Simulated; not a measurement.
# Gate voltage at the highest density: 1T-NiS2 monolayer

A layer charged from two gates alike needs a voltage that grows with the carrier density; the slope is e over the total capacitance.

Set-up. Plane waves with PAW datasets (the program's set soft_2), PBE-D3(BJ); isolated slab, charged sheets 5 Å from the outer atoms behind model barriers, atoms held, Fermi-Dirac smearing of 0.02585 eV. The voltage is that of the gates (their mean) against the layer's Fermi level, from the uncharged case, which has a gap of 0.53 eV.

| run | added electrons (10¹³ per cm²) | gate voltage (V) |
| --- | --- | --- |
| run 1 | 1.00 | 0.58 |
| run 2 | 3.00 | 1.31 |
| run 3 | 6.00 | 2.38 |
| run 4 | 10.00 | ? |

**Question.** What value belongs in the row marked “?”, and how far can the other rows tell?

A least-squares line through the 3 rows shown has slope 0.3597 and intercept 0.2243; no row lies more than 0.01 V off it. The capacitance is 1.602/0.3597 = 4.45 µF/cm², against 3.54 µF/cm² for plates 5 Å apart in vacuum on both sides; it is the larger, as where the added charge has its centre outside the outer atoms (not examined here). The intercept is mostly the shift of the Fermi level from inside the gap to the band edge. At 10.00 it gives 0.3597 × 10.00 + 0.2243 = 3.82 V, beyond the rows fitted. Rounding and scatter of the rows alone allow about ±0.018 V there.

The run itself gives 3.77 V: a miss of −0.05 V, or 1.3 % of the value. The capacitance rises a little towards the highest density.

**Limits.** The gates are model sheets, not atoms, and low densities sample few k-points.

Wall times in the study that this comes from, which may hold more runs than are used here (PBE-D3(BJ), NiS2, 3 atoms, cutoff 420 eV), all on 4 threads of Arm Neoverse V1, shared host:

| run | charge | k-mesh | wall time |
| --- | --- | --- | --- |
| cell relaxation | 0 | 12×12×1 | 12 s |
| SCF, bands and DOS | 0 | 48×48×1 | 53 s |
| SCF | -0.009522 | 48×48×1 | 57 s |
| SCF | -0.028568 | 48×48×1 | 52 s |
| SCF | -0.057136 | 48×48×1 | 51 s |
| SCF | -0.095226 | 48×48×1 | 50 s |
| SCF | +0.009522 | 48×48×1 | 56 s |
| SCF | +0.028568 | 48×48×1 | 54 s |
| SCF, bands and DOS | +0.057136 | 48×48×1 | 64 s |
| SCF, bands and DOS | +0.095226 | 48×48×1 | 61 s |
